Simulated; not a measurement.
## Tc(0001) + 2 layers Re(0001) / 5.0 Å vacuum / Tc(0001) under bias

Aim: the current through Tc(0001) + 2 layers Re(0001) / 5.0 Å vacuum / Tc(0001) against voltage, with the density solved under bias.

Calculated with an electronic-structure code; plane-wave DFT, PBE, PAW files; density and current solved under bias between two reservoirs (Landauer), atoms on ideal sites; PAW set dft+soft_1.

The cell holds 26 atoms: 24 Tc and 2 Re. Its edges and angles: a = 2.740 Å, b = 2.740 Å, c = 71.872 Å, α = 90.0°, β = 90.0°, γ = 120.0°. It derives from Tc and Re. Regions: left lead, 14 atoms (12 Tc and 2 Re); right lead, 12 atoms (12 Tc). Vacuum lies along c.

```json
{
  "conductance at 0 V": "1.1e14 S/m²",
  "current density at -1 V": "-7.34e13 A/m²",
  "current density at -0.5 V": "-3.87e13 A/m²",
  "current density at 0.5 V": "4.31e13 A/m²",
  "current density at 1 V": "1.03e14 A/m²",
  "voltage drop at 1 V": "0.937 V"
}
```

**Reading.** The junction passes 1.0e14 A/m² at 1 V and has a conductance of 1.1e14 S/m² at 0 V. With 0.090 G0 per surface cell the junction lies between tunnelling and contact. 93.7 % of the bias falls between the cuts in the two leads at 1 V, the rest at the reservoirs. From 0.5 to 1 V in size, I/V changes by a factor of 1.2 on the positive branch (superlinear) and 0.95 on the negative one (near linear). At ±1 V the current is 1.4 times larger when the lower lead has the higher Fermi level, and the half mesh gives the same sense (1.6). The leads' potential fails to repeat by up to 76 meV, more than the few hundredths of an eV wanted. On every other k-point the current differs by up to 15 % (at -1 V), so the mesh isn't converged. Spin-orbit coupling is left out, which matters for Re. Re(0001) is compressed by 0.75 % in plane to fit Tc(0001), at its own atomic volume.

Q: Write an input and a launch command for the first run that leads to these results.

A: The input that was run:

The input, input.yaml:

```yaml
crystal:
  lattice:
    - [2.74, 0.0, 0.0]
    - [-1.37, 2.3729096064, 0.0]
    - [0.0, 0.0, 71.8721075894]
  atoms:
    - { symbol: Tc, position: [0.3333333333, 0.6666666667, 0.0973952237] }
    - { symbol: Tc, position: [0.6666666667, 0.3333333333, 0.1279912376] }
    - { symbol: Tc, position: [0.3333333333, 0.6666666667, 0.1585872515] }
    - { symbol: Tc, position: [0.6666666667, 0.3333333333, 0.1891832653] }
    - { symbol: Tc, position: [0.3333333333, 0.6666666667, 0.2197792792] }
    - { symbol: Tc, position: [0.6666666667, 0.3333333333, 0.2503752931] }
    - { symbol: Tc, position: [0.3333333333, 0.6666666667, 0.2809713069] }
    - { symbol: Tc, position: [0.6666666667, 0.3333333333, 0.3115673208] }
    - { symbol: Tc, position: [0.3333333333, 0.6666666667, 0.3421633346] }
    - { symbol: Tc, position: [0.6666666667, 0.3333333333, 0.3727593485] }
    - { symbol: Tc, position: [0.3333333333, 0.6666666667, 0.4033553624] }
    - { symbol: Tc, position: [0.6666666667, 0.3333333333, 0.4339513762] }
    - { symbol: Re, position: [0.3333333333, 0.6666666667, 0.4649931244] }
    - { symbol: Re, position: [0.6666666667, 0.3333333333, 0.4964806068] }
    - { symbol: Tc, position: [0.6666666667, 0.3333333333, 0.5660486238] }
    - { symbol: Tc, position: [0.3333333333, 0.6666666667, 0.5966446376] }
    - { symbol: Tc, position: [0.6666666667, 0.3333333333, 0.6272406515] }
    - { symbol: Tc, position: [0.3333333333, 0.6666666667, 0.6578366654] }
    - { symbol: Tc, position: [0.6666666667, 0.3333333333, 0.6884326792] }
    - { symbol: Tc, position: [0.3333333333, 0.6666666667, 0.7190286931] }
    - { symbol: Tc, position: [0.6666666667, 0.3333333333, 0.7496247069] }
    - { symbol: Tc, position: [0.3333333333, 0.6666666667, 0.7802207208] }
    - { symbol: Tc, position: [0.6666666667, 0.3333333333, 0.8108167347] }
    - { symbol: Tc, position: [0.3333333333, 0.6666666667, 0.8414127485] }
    - { symbol: Tc, position: [0.6666666667, 0.3333333333, 0.8720087624] }
    - { symbol: Tc, position: [0.3333333333, 0.6666666667, 0.9026047763] }
kpoints:
  mp_grid: { grid: [8, 8, 1] }
hamiltonian:
  xc: pbe
  pseudopotentials: { kind: paw, paw: { Re: "soft_1/Re.paw" } }
scf:
  occupations: { method: fermi_dirac, width: 0.1 }
  max_iter: 80
output:
  current_voltage:
    leads: [[5, 7], [19, 21]]
    bias: [0.5, -0.5, 1.0, -1.0]
    kmesh: [24, 24]
    de: 0.036
    electrode_ends: [13, 14]
  write_potential: true
  write_density: true
  volumetric_format: npy
  elf: true
```

The run is started by

```sh
$ dft run input.yaml --threads 4 --pin off --max-ram 15360MiB --backend cpu --events-out ev --progress --plain --runs-dir out
```

Measured cost of a run of the study that this comes from (SCF and current under bias, PBE, ReTc12, 26 atoms, k-mesh 8×8×1, cutoff 500 eV): 34 min on 4 threads of Arm Neoverse V1, shared host.

[Logs are printed without paths, hosts, clocks, repeated set-up lines and the standing remarks that a program may print on its own settings, such as how far it seeks lower states.]

[Hosts, paths, dates, database ids (printed as entryN), source tags and the programs' standing remarks are cut or masked in the printed files.]
